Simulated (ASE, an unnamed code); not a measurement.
# Settings and their price: graphene/h-GaN/graphene sandwich (62 atoms)

The cell holds 62 atoms: 48 C, 7 Ga and 7 N. Its edges and angles: a = 8.507 Å, b = 8.507 Å, c = 22.960 Å, α = 90.0°, β = 90.0°, γ = 120.0°. It derives from C and GaN. 12 cells of graphene (a = 2.46 Å, strained -0.17 %) and 7 cells of h-GaN (a = 3.21 Å, +0.17 %) on one hexagonal cell, twist 49.11 deg; facing planes 3.5, 3.46 Å apart; 16 Å of vacuum; displaced by a Gaussian of 0.01 Å. Regions: layer 1, 24 atoms (24 C); layer 2, 14 atoms (7 Ga and 7 N); layer 3, 24 atoms (24 C). Vacuum lies along c.

Geometry: as built.

Reference run: Kohn-Sham DFT, PBE+D4, PAW (set soft_2), plane waves (unnamed code), cutoff 420 eV, k-mesh 2×2×1, fermi-dirac smearing of 0.025 eV.

```
r.m.s. force component : 0.4784 eV/Å
SCF cycles             : 15
time                   : 2.9 min on 4 threads of Arm Neoverse N1, shared host
```

Q: Estimate how much each variant changes the results, and its time and memory.
- Γ point alone
- functional PBEsol+D4
- rPW86 exchange with PBE correlation+rVV10
- k-mesh 3×3×1
- functional RPBE+D4
- accuracy high
- isolated slab (cell lengthened by the program)
- functional r2SCAN+D4 (500 eV)

Differences are against the plane-wave reference (Kohn-Sham DFT, PBE+D4, PAW (set soft_2), plane waves), whose r.m.s. force component is 0.478 eV/Å. Energies are set beside the reference only for runs with its functional, potentials and electron count. Times are for 4 threads of Arm Neoverse N1, shared host. The reference's time includes grids, which some other runs skip.

```
                                           run  Δ force, r.m.s. (meV/Å)  share of r.m.s. force (%)  Δ energy (meV/atom)  cycles     time  host memory (GiB)
                                     reference                        -                          -                    -      15  2.9 min                5.8
                                 Γ point alone                      351                       73.5                  156      25     70 s                1.4
                          functional PBEsol+D4                      5.7                       1.19                    -      16  2.8 min                5.9
     rPW86 exchange with PBE correlation+rVV10                     10.8                       2.26                    -      15  2.9 min                6.2
                                  k-mesh 3×3×1                     78.6                       16.4                -14.5      11  4.1 min                5.8
                            functional RPBE+D4                     19.2                       4.01                    -      16  2.7 min                5.9
                                 accuracy high                    0.001                     2.0e-4                    0      15  2.4 min                6.1
isolated slab (cell lengthened by the program)                    0.018                     0.0039                0.192      15  5.7 min                5.7
                 functional r2SCAN+D4 (500 eV)                     25.5                       5.32                    -      14  4.8 min                6.5
```

Accuracy high had no effect here: forces stay within 0.002 meV/Å and the energy within 0.002 meV/atom. Among the changes of functional, dispersion, potentials or spin set against this reference, functional r2SCAN+D4 (500 eV) moves the forces most, by 25 meV/Å r.m.s. (5.3 %). Among numerical settings that move the forces the force difference runs from 79 meV/Å (k-mesh 3×3×1) to 351 meV/Å (Γ point alone). The tighter setting k-mesh 3×3×1 moves forces by 16 %, so the reference isn't converged in that respect. 

[Logs are printed without paths, hosts, clocks, repeated set-up lines and the standing remarks that a program may print on its own settings, such as how far it seeks lower states.]

[Hosts, paths, dates, database ids (printed as entryN), source tags and the programs' standing remarks are cut or masked in the printed files.]
